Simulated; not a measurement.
# CsNaMg2F6 (Cs on 50 % of the Na sites, one arrangement): spectral function in the small cell's zone, part 2 of 4

Wanted: the spectral function A(k,E) of CsNaMg2F6 (Cs on 50 % of the Na sites, one arrangement) along the parent's path. Spin–orbit coupling is left out of the bands unless a step names it.

DFT, PBEsol, plane-wave PAW, default files, scalar-relativistic.

So far: The structure; Relaxation.

The structure was built from a prototype and need not be the compound's stable phase.

**3. Effective bands**

The supercell folds the bands of 4 small cells together. Projecting each state on the small cell's wave vectors undoes that and gives the initial-state part of what angle-resolved photoemission maps, without matrix elements.

The input, input.yaml:

```yaml
crystal:
  lattice:
    - [4.101573, -4.101573, -4.101573]
    - [-4.101573, 4.101573, -4.101573]
    - [4.101573, 4.101573, 4.101573]
  atoms:
    - { symbol: Mg, position: [0.5, 0.5, 0.5] }
    - { symbol: Mg, position: [0.0, 0.0, 0.5] }
    - { symbol: Mg, position: [0.0, 0.5, 0.0] }
    - { symbol: Mg, position: [0.5, 0.0, 0.0] }
    - { symbol: Na, position: [0.5, 0.5, 0.0] }
    - { symbol: Cs, position: [0.0, 0.0, 0.0] }
    - { symbol: Na, position: [0.0, 0.5, 0.5] }
    - { symbol: Cs, position: [0.5, 0.0, 0.5] }
    - { symbol: F, position: [0.25, 0.5, 0.25] }
    - { symbol: F, position: [0.75, 0.0, 0.25] }
    - { symbol: F, position: [0.75, 0.5, 0.75] }
    - { symbol: F, position: [0.25, 0.0, 0.75] }
    - { symbol: F, position: [0.511777975, 0.261777975, 0.25] }
    - { symbol: F, position: [-0.011777975, 0.738222025, 0.25] }
    - { symbol: F, position: [0.011777975, 0.261777975, 0.75] }
    - { symbol: F, position: [0.488222025, 0.738222025, 0.75] }
    - { symbol: F, position: [0.75, 0.738222025, 0.488222025] }
    - { symbol: F, position: [0.25, 0.261777975, 0.511777975] }
    - { symbol: F, position: [0.25, 0.738222025, -0.011777975] }
    - { symbol: F, position: [0.75, 0.261777975, 0.011777975] }
kpoints:
  mp_grid: { grid: [4, 4, 4] }
scf:
  occupations: { method: fermi_dirac, width: 0.02 }
  n_extra_bands: 16
hamiltonian:
  xc: pbesol
  pseudopotentials: { kind: paw }
output:
  forces: true
  stress: true
  efg: { contact_densities: true }
  dos:
    projected:
      site_lists:
        Mg1: [0, 1, 2, 3]
        Na5: [4, 6]
        Cs6: [5, 7]
        F9: [8, 9, 10, 11]
        F13: [12, 13, 14, 15, 16, 17, 18, 19]
    de: 0.05
    e_range: [-30, 12]
    method: { smearing: { sigma: 0.1, scheme: gaussian } }
  eigenstates:
    kpoints:
      - [0.0, 0.0, 0.0]
      - [-0.08333333, 0.08333333, 0.08333333]
      - [-0.16666667, 0.16666667, 0.16666667]
      - [-0.25, 0.25, 0.25]
      - [-0.33333333, 0.33333333, 0.33333333]
      - [-0.41666667, 0.41666667, 0.41666667]
      # [... 32 more points ...]
      - [-0.16666667, -0.16666667, 0.16666667]
      - [-0.08333333, -0.08333333, 0.08333333]
    e_range: [-9.0, 7.0]
    unfold: { supercell_matrix: [[1, -1, -1], [-1, 1, -1], [1, 1, 1]] }
```

The run is started by

```
> dft run input.yaml --threads 8 --pin off --max-ram 12288MiB --backend cpu --events-out ev --progress --plain --runs-dir out
```

Numbers of over 12 decimals in the logs are rounded to 6 here.

Output:

```text
[...]
Cs: output.efg is read without spin–orbit coupling, which moves field gradients at and beside such atoms by some per cent and up to a factor of two; PAW files take it under magnetization.noncollinear and magnetization.spin_orbit
[...]
Crystal: 20 atoms, lattice volume = 276.001 Å³
Basis set: ecut = 420 eV, 5425 PW (Γ), exchange–correlation on 96×96×96 points (8 copies of the dense FFT grid, shifted against one another)
Bands: 96, of which v1, the nominal top of the filled ones, is band 80 counted from 1 (79 counted from 0)
Symmetry: 32 space group operations
[...]
k-points: 13 of 64
[...]
SCF iter   1: F=—  HF=-31406.947218 eV  |F-HF|=—  |Δ(HF+E_count)|=         —  Δρ=1.30e-2  dr2=2.92e-1  ethr=1.77e-3  ⟨swp⟩=6.4  Hψ=5384  notcnv=0  defer=31
[...]
SCF iter   7: F=-31406.860393 eV  HF=-31406.860393 eV  |F-HF|=1.74e-8  |Δ(HF+E_count)|=   3.13e-8  Δρ=6.69e-6  dr2=8.66e-8  ethr=6.25e-11  ⟨swp⟩=11.2  Hψ=5892  notcnv=0
SCF 1 converged in 7 iterations: F = -31406.860393 eV  dr2 = 8.66e-8
[...]
NSCF: frozen V_eff on 40 k-points
SCF converged after 7 iterations
Free energy (F): -31406.860393 eV
[...]
Internal energy: -31406.860393 eV  (E = F + TS)
E sigma→0 (E₀):  -31406.860393 eV
Fermi energy:    5.712568 eV
[...]
--- Forces (eV/Å), atoms counted from 1 ---
  atom   1  Mg    -0.00000000     0.00000000     0.00000000
  atom   2  Mg     0.00000000    -0.00000000    -0.00000000
  atom   3  Mg    -0.00000000     0.00000000     0.00000000
  atom   4  Mg     0.00000000    -0.00000000    -0.00000000
  atom   5  Na     0.00000000    -0.00000000     0.00000000
  atom   6  Cs     0.00000000    -0.00000000     0.00000000
  atom   7  Na     0.00000000    -0.00000000    -0.00000000
  atom   8  Cs    -0.00000000     0.00000000    -0.00000000
  atom   9  F      0.00000000     0.00000000     0.00000000
  atom  10  F      0.00000000     0.00000000     0.00000000
  atom  11  F      0.00000000     0.00000000     0.00000000
  atom  12  F      0.00000000     0.00000000    -0.00000000
  atom  13  F     -0.00000000     0.00000000     0.00136075
  atom  14  F      0.00000000     0.00000000    -0.00136075
  atom  15  F     -0.00000000    -0.00000000     0.00136075
  atom  16  F      0.00000000    -0.00000000    -0.00136075
  atom  17  F     -0.00000000     0.00136075    -0.00000000
  atom  18  F      0.00000000    -0.00136075     0.00000000
  atom  19  F      0.00000000     0.00136075    -0.00000000
  atom  20  F      0.00000000    -0.00136075     0.00000000
  max |Σ_I F_I| component: 8.67e-19 eV/Å
--- Stress (GPa, compression-positive) ---
       -3.195374       0.000000      -0.000000
        0.000000      -2.131236      -0.000000
       -0.000000      -0.000000      -2.131236
  P = ⅓ Tr σ = -2.4859 GPa (-24.859 kbar)
--- PAW observables at the nuclei: V_zz in 10²¹ V/m², potentials from the cell's mean, atoms counted from 1 ---
  atom   1  Mg V_zz =    +0.399205   η = 0.9571   by run symmetry: allowed
            electrostatic potential = -1100.763789 V   contact ρ = 7760.625189 e/Å³
  atom   2  Mg V_zz =    +0.399205   η = 0.9571   by run symmetry: allowed
            electrostatic potential = -1100.763789 V   contact ρ = 7760.625189 e/Å³
  atom   3  Mg V_zz =    +0.399205   η = 0.9571   by run symmetry: allowed
            electrostatic potential = -1100.763789 V   contact ρ = 7760.625189 e/Å³
  atom   4  Mg V_zz =    +0.399205   η = 0.9571   by run symmetry: allowed
            electrostatic potential = -1100.763789 V   contact ρ = 7760.625189 e/Å³
  atom   5  Na V_zz =    -0.236858   η = 0.0000   by run symmetry: allowed
            electrostatic potential = -977.426847 V   contact ρ = 5875.045387 e/Å³
  atom   6  Cs V_zz =    +4.979349   η = 0.0000   by run symmetry: allowed
            electrostatic potential = -9374.839682 V   contact ρ = 1897986.040979 e/Å³
  atom   7  Na V_zz =    -0.236858   η = 0.0000   by run symmetry: allowed
            electrostatic potential = -977.426847 V   contact ρ = 5875.045387 e/Å³
  atom   8  Cs V_zz =    +4.979349   η = 0.0000   by run symmetry: allowed
            electrostatic potential = -9374.839682 V   contact ρ = 1897986.040979 e/Å³
  atom   9  F  V_zz =    +5.537366   η = 0.3567   by run symmetry: allowed
            electrostatic potential = -736.911078 V   contact ρ = 3108.565209 e/Å³
  atom  10  F  V_zz =    +5.537366   η = 0.3567   by run symmetry: allowed
            electrostatic potential = -736.911078 V   contact ρ = 3108.565209 e/Å³
  atom  11  F  V_zz =    +5.537366   η = 0.3567   by run symmetry: allowed
            electrostatic potential = -736.911078 V   contact ρ = 3108.565209 e/Å³
  atom  12  F  V_zz =    +5.537366   η = 0.3567   by run symmetry: allowed
            electrostatic potential = -736.911078 V   contact ρ = 3108.565209 e/Å³
  atom  13  F  V_zz =    +5.343240   η = 0.0414   by run symmetry: allowed
            electrostatic potential = -736.935486 V   contact ρ = 3108.567393 e/Å³
  atom  14  F  V_zz =    +5.343240   η = 0.0414   by run symmetry: allowed
            electrostatic potential = -736.935486 V   contact ρ = 3108.567393 e/Å³
  atom  15  F  V_zz =    +5.343240   η = 0.0414   by run symmetry: allowed
            electrostatic potential = -736.935486 V   contact ρ = 3108.567393 e/Å³
  atom  16  F  V_zz =    +5.343240   η = 0.0414   by run symmetry: allowed
            electrostatic potential = -736.935486 V   contact ρ = 3108.567393 e/Å³
  atom  17  F  V_zz =    +5.343240   η = 0.0414   by run symmetry: allowed
            electrostatic potential = -736.935486 V   contact ρ = 3108.567393 e/Å³
  atom  18  F  V_zz =    +5.343240   η = 0.0414   by run symmetry: allowed
            electrostatic potential = -736.935486 V   contact ρ = 3108.567393 e/Å³
  atom  19  F  V_zz =    +5.343240   η = 0.0414   by run symmetry: allowed
            electrostatic potential = -736.935486 V   contact ρ = 3108.567393 e/Å³
  atom  20  F  V_zz =    +5.343240   η = 0.0414   by run symmetry: allowed
            electrostatic potential = -736.935486 V   contact ρ = 3108.567393 e/Å³
--- Band table (eV; the first three rows and the last of 13) ---
  k-point 0: bands = [... 76 lower, 2.4109, 2.5150, 2.5692, 2.5692, 8.7668, 11.5065, 12.1881, 12.4297, ... 12 higher]
  k-point 1: bands = [... 76 lower, 2.3218, 2.4467, 2.4614, 2.4811, 9.2873, 11.4559, 11.8552, 12.3570, ... 12 higher]
  k-point 2: bands = [... 76 lower, 2.2078, 2.2078, 2.3915, 2.3915, 10.3834, 10.3834, 12.2992, 12.2992, ... 12 higher]
  k-point 12: bands = [... 76 lower, 2.3043, 2.3900, 2.3900, 2.4259, 10.5936, 11.1633, 11.7683, 12.0038, ... 12 higher]
```

Wall time 11 s (8 threads of Intel Xeon at 2.80GHz (Skylake/Cascade Lake), shared host); peak memory 1.7 GiB; 70 s of CPU time.

Numbers from this step:

```yaml
pressure: -2.486 GPa
gap_on_the_k_mesh: 6.134 eV
zero_of_energy: valence-band maximum
share_of_occupied_states_in_no_projected_shell: 0.006 of the occupied states in the window
```

A(k,E), total over k along the path and E. Zero: valence-band maximum.

Ten even steps from '_' (0.0 eV⁻¹) to '@' (5.6 eV⁻¹), each cell a mean:
```
..::..::----..----....--::..::::__..::++==::::--::++--::----
........____..____..____......________________________..____
________....________..__________..______________..__________
____..________________..______..____________________________
__..____________________..__..______________________________
::______________________....________________________________
____________________________________________________________
____________________________________________________________
____________________________________________________________
____________________________________________________________
____________________________________________________________
____________________________________________________________
____________________________________________________________
____________________________________________________________
**++==++++++++****++**++**++++**####%%@@@@%%%%**++##@@%%****
@@@@%%####****%%%%**++%%##%%####++==**####**==++####******%%
::....::--++**----==++--..::..==****::::..::++++--::::--==--
----++****--::::::::--====--==--______________::++--____....
____________::::::::..__________::::________::..________::::
....::------::..::::..........::....::::::....------::::--::
::::__________......::::::::::..::::--++==--::____--====....
____________________________________________________________
```
Columns: k along the path (Å⁻¹) from 0 to 5.79 (not evenly spaced); rows upwards: E (eV) from -5.62 to 9.78.

Peaks of A(k,E) at the labelled points: for each region the eleven nearest the zero at most, each over 6 % of that point's highest, and the highest may be left out; weight and spread sum the levels within three half widths or 0.3 eV, so near peaks share levels. Peaks of the spectral function, the first 40 of 42 rows:

```csv
point,weight on,E (eV),A (1/eV),weight near the peak,rms spread of levels (eV)
Γ,total,-4.54,6.738,1.05,0
Γ,total,-4,4.376,0.679,0
Γ,total,-2.32,10.3,2.553,0.113
Γ,total,-2.08,6.243,2.553,0.113
Γ,total,-0.8,20.46,3.823,0.023
Γ,total,-0.42,6.379,1.016,0.062
Γ,total,-0.06,7.716,1.279,0.044
Γ,total,6.14,5.365,0.853,0
Γ,total,8.88,4.315,0.684,0
X,total,-3.94,6.648,1.5,0.08
X,total,-3.78,3.667,1.5,0.08
X,total,-2.36,8.266,3,0.086
X,total,-2.24,10.54,3,0.086
X,total,-1.68,3.387,0.5,0
X,total,-1.34,3.938,1.5,0.099
X,total,-1.18,4.666,2,0.15
X,total,-1.1,4.733,2,0.15
X,total,-0.92,4.896,4.5,0.175
X,total,-0.72,15.69,4,0.113
X,total,-0.48,4.02,3.5,0.089
M,total,-4,6.365,1,0
M,total,-3.16,6.41,1,0
M,total,-2.38,3.464,1,0.107
M,total,-2.16,3.619,1.5,0.193
M,total,-1.9,3.985,1.5,0.158
M,total,-1.78,3.955,1,0.06
M,total,-1.36,11.2,3.5,0.141
M,total,-1.08,10.02,3,0.136
M,total,-0.68,6.488,1,0
M,total,-0.26,5.665,1.5,0.068
M,total,-0.12,4.094,1.5,0.068
R,total,-4.8,4.608,1.93,0.084
R,total,-4.62,8.392,1.93,0.084
R,total,-3.9,6.303,0.983,0
R,total,-1.5,6.108,2.85,0.114
R,total,-1.28,8.923,3.578,0.143
R,total,-1.22,8.908,3.524,0.141
R,total,-1.1,5.702,2.678,0.085
R,total,-0.7,1.591,0.206,0.108
R,total,-0.24,17.72,3.67,0.043
```

Edge weights, by row:

```csv
state (among the solved points),E (eV),k1,k2,k3,weight
valence top,-0.049,0.1,0.1,0.1,0.516
valence top,-0.049,0.1,0.6,0.6,0.484
conduction bottom,6.134,0,0,0,0.853
conduction bottom,6.134,0,0.5,0.5,0.147
```

The DOS has structure finer than the step of the table below, so its rows give means over 1 eV, whole bins alone (the curve runs from -22.1 to 11.6 eV). Peaks (eV: height): total -20.3: 60.8, -19.6: 61.8, -1.4: 30.9, -0.5: 42.3; F 2p -1.4: 29.4, -0.8: 40.4; Cs 5p -4.5: 13.1, -4.1: 12.9; Cs 6p -0.4: 2.45; Mg 3s -19.8: 1.61, 8.9: 1.29, 9.7: 3.74, 11.1: 1.57.

* holds the states left over by the projection beside any projected weight of its own, shared among the starred shells. DOS against E, zero at the valence-band maximum; means over each step; 7 of 12 lines; values in states/eV/cell:

```csv
E (eV),total,F 2p,Cs 5p,Cs 6p,Mg 3s,Mg 3p*,Na 3s
-21,0.0801,0,0,0,5.3e-4,0,4.2e-5
-20,29.9,0.0167,0.0282,0,0.614,0.00417,0.140
-19,6.01,0.00450,0.00555,0,0.00829,9.9e-4,0.00516
-18,0,0,0,0,0,0,0
-17,4.00,0.0341,3.1e-4,0,0.0224,0,0.0187
-16,0.00224,0,0,0,1.5e-5,0,1.8e-5
-15,0,0,0,0,0,0,0
-14,0,0,0,0,0,0,0
-13,0,0,0,0,0,0,0
-12,0,0,0,0,0,0,0
-11,0,0,0,0,0,0,0
-10,0,0,0,0,0,0,0
-9,0,0,0,0,0,0,0
-8,0,0,0,0,0,0,0
-7,0,0,0,0,0,0,0
-6,0,0,0,0,0,0,0
-5,3.11,0.678,2.38,0,0.0180,0.00521,0.00203
-4,9.73,2.42,7.00,0,0.177,0.0170,0.0272
-3,6.60,5.91,0.0601,0.00566,0.508,0.0412,0.0127
-2,19.4,18.3,2.9e-4,0.404,0.0581,0.181,0.210
-1,32.5,30.9,0,1.01,0.0222,0.211,0.0523
0,12.7,11.6,0,0.977,8.7e-4,0.0449,0.00523
1,0,0,0,0,0,0,0
2,0,0,0,0,0,0,0
3,0,0,0,0,0,0,0
4,0,0,0,0,0,0,0
5,0,0,0,0,0,0,0
6,0.0459,7.2e-4,0,1.7e-4,0.00772,2.7e-4,0.0143
7,1.11,0.0697,0,0.0186,0.180,0.0103,0.439
8,2.10,0.182,0,0.0297,0.324,0.0666,1.13
9,4.64,0.278,0,0.0266,1.08,1.13,0.773
10,8.66,0.337,0,0.0238,1.78,3.60,0.479
11,8.12,0.199,0,0.00815,0.742,4.20,0.398
```

This run's widths, added to any smearing of the DOS itself: Gaussian 0.15 eV, Lorentzian 0.2 eV plus 0.08 an eV of depth. Intensity against binding energy, zero at the valence-band maximum; values in % of the maximum within 13 eV:

```
binding energy (eV)  21.2 eV  150 eV  400 eV  1486.7 eV  8047.8 eV
                 -1     2.69    2.46    2.70       1.48      0.686
                  0     25.3    25.0    25.2       8.69       1.67
                  1     80.0    79.8    80.0       25.8       3.42
                  2     53.0    51.6    52.4       18.9       4.11
                  3     26.6    20.4    22.8       15.7       9.26
                  4     78.4    9.85    25.4       81.9       81.3
                  5     27.0    3.49    9.05       28.6       28.3
                  6     4.45    1.15    2.32       5.17       4.71
                  7     1.86   0.786    1.53       2.70       2.23
                  8     1.04   0.670    1.35       2.09       1.59
                  9    0.671   0.648    1.37       1.99       1.43
                 10    0.472   0.683    1.51       2.13       1.50
                 11    0.351   0.770    1.77       2.49       1.76
                 12        -   0.919    2.19       3.10       2.25
                 13        -    1.16    2.85       4.14       3.17
                 14        -    1.56    3.95       6.02       5.06
                 15        -    2.28    6.07       10.1       9.87
                 16        -    3.90    11.3       22.2       27.1
                 17        -    6.90    20.4       41.1       50.9
                 18        -    12.1    32.1       45.6       28.8
                 19        -    32.0    84.8        111       47.6
                 20        -    52.5     122        142       55.2
                 21        -    27.1    55.6       56.2       21.1
                 22        -    10.3    21.7       22.9       9.06
```

Maxima picked by a test of local sharpness, so broad peaks and shoulders can be missing; peaks within 0.45 eV of a curve's cut are left out. Valence peaks, by row:

```csv
photon energy (eV),binding energy (eV),height (% of the maximum within 13 eV),main shell,its share (%)
21.2,4.27,94.76,Cs 5p,91.82
21.2,1.37,71.91,F 2p,98.11
21.2,0.6704,100,F 2p,99.01
150,19.92,52.79,F 2s,53.77
150,1.37,71.45,F 2p,99.43
150,0.6704,100,F 2p,99.71
400,19.72,128.1,F 2s,77.1
400,4.27,29.1,Cs 5p,68.48
400,1.37,71.94,F 2p,98.06
400,0.6704,100,F 2p,99.01
1487,19.62,158.9,F 2s,92.1
1487,16.92,41.25,Cs 5s,59.31
1487,4.27,100,Cs 5p,95.6
1487,1.37,23.87,F 2p,86.63
1487,0.6704,31.41,F 2p,92.41
8048,19.62,63.88,F 2s,91.84
8048,16.82,53.03,Cs 5s,88.47
8048,4.27,100,Cs 5p,98.82
```

The intensity has structure finer than the step of the table below, so its rows give means over 1 eV, whole bins alone (the curve runs from -22.1 to 1.40 eV). Peaks (eV: height): Mg L2,3 -19.9: 44.8, -3.1: 99.4; F K -0.7: 99.8; F K, E along x -0.7: 107; F K, E along y -0.7: 96.3; F K, E along z -0.7: 96.3.

Shapes are the site's partial DOS without matrix elements, which overweights lines from ligand s bands. The intensity by emission energy less the core level's binding energy, zero at the valence-band maximum; means over each step; values in % of the unpolarised maximum:

| emission energy less the core level's binding energy (eV) | Mg L2,3 | F K | F K, E along x | F K, E along y | F K, E along z |
| --- | --- | --- | --- | --- | --- |
| -21 | 18.7 | 0.0429 | 0.0426 | 0.0430 | 0.0430 |
| -20 | 40.8 | 0.0574 | 0.0559 | 0.0581 | 0.0581 |
| -19 | 25.1 | 0.0602 | 0.0577 | 0.0614 | 0.0614 |
| -18 | 8.98 | 0.0656 | 0.0631 | 0.0668 | 0.0668 |
| -17 | 5.39 | 0.0908 | 0.0861 | 0.0931 | 0.0931 |
| -16 | 3.10 | 0.0836 | 0.0807 | 0.0851 | 0.0851 |
| -15 | 1.64 | 0.0763 | 0.0753 | 0.0767 | 0.0767 |
| -14 | 1.08 | 0.0833 | 0.0829 | 0.0835 | 0.0835 |
| -13 | 0.794 | 0.0968 | 0.0965 | 0.0969 | 0.0969 |
| -12 | 0.630 | 0.116 | 0.116 | 0.116 | 0.116 |
| -11 | 0.533 | 0.143 | 0.143 | 0.143 | 0.143 |
| -10 | 0.485 | 0.182 | 0.181 | 0.182 | 0.182 |
| -9 | 0.482 | 0.240 | 0.239 | 0.240 | 0.240 |
| -8 | 0.537 | 0.335 | 0.332 | 0.336 | 0.336 |
| -7 | 0.711 | 0.511 | 0.504 | 0.514 | 0.514 |
| -6 | 1.29 | 0.956 | 0.917 | 0.975 | 0.975 |
| -5 | 6.47 | 3.67 | 3.23 | 3.89 | 3.89 |
| -4 | 38.4 | 9.33 | 9.94 | 9.02 | 9.02 |
| -3 | 80.9 | 21.5 | 21.6 | 21.4 | 21.4 |
| -2 | 18.7 | 54.0 | 54.0 | 54.0 | 54.0 |
| -1 | 6.01 | 87.7 | 89.4 | 86.8 | 86.8 |
| 0 | 1.12 | 41.6 | 39.8 | 42.5 | 42.5 |

Sums over each group's atoms; left-over states aren't shared out by site. Site centres, by row:

```
group  element  shell  occupied states  centre of occupied part (eV)  centre up to the window's top (eV)
  Mg1       Mg     3s            1.429                        -10.65                               4.498
  Na5       Na     3s           0.4735                        -8.061                               6.696
  Na5       Na     2p            11.99                        -20.27                              -20.27
  Cs6       Cs     5s            3.834                        -16.85                              -16.85
  Cs6       Cs     6s           0.4847                        -11.03                               5.398
  Cs6       Cs     5p            9.476                        -4.348                              -4.348
  Cs6       Cs     6p              2.4                       -0.8249                              -0.412
   F9        F     2s            7.723                        -19.51                              -18.67
   F9        F     2p            23.32                        -1.461                              -1.297
  F13        F     2s            15.44                        -19.47                              -18.63
  F13        F     2p            46.63                        -1.415                              -1.244
```

Shapes are the site's partial DOS without matrix elements, which overweights lines from ligand s bands. Emission peaks, by row:

```
          line  energy (eV)  height (%)
       Mg L2,3       -19.87       44.86
       Mg L2,3        -3.12         100
           F K      -0.6704         100
F K, E along x      -0.6704       107.2
F K, E along y      -0.6704       96.41
F K, E along z      -0.6704       96.41
```

Recipe: projected DOS times atomic cross section and asymmetry factor (linear light, 0° from the polarisation), occupied states only, Fermi edge at 20 K, a Lorentzian width of 0.2 eV growing by 0.08 eV per eV of binding energy, and a resolution of 0.15 eV. Curves are cut 10 eV under the photon energy, above any shell that the free atom's threshold puts out of reach, or at the lower edge of the window: 11.2 eV at 21.2 eV, 22.1 eV at 150 eV, 22.1 eV at 400 eV, 22.1 eV at 1486.7 eV and 22.1 eV at 8047.8 eV. A star in tables and legends marks shells that hold the states left over by the projection (0.6 % of the filled ones), a stand-in for orbitals that the files don't project on. Matrix elements of the solid and inelastic losses aren't modelled, nor non-dipole terms, which matter above 3 keV.

(Part 2 of 4 ends here.)

[Logs are printed without paths, hosts, clocks, repeated set-up lines and the standing remarks that a program may print on its own settings, such as how far it seeks lower states.]

[Hosts, paths, dates, database ids (printed as entryN), source tags and the programs' standing remarks are cut or masked in the printed files.]

[Maps of the electrostatic potential energy from the program leave out the sawtooth potential of an applied field or a dipole correction, so their vacuum need not be flat; work functions include it.]
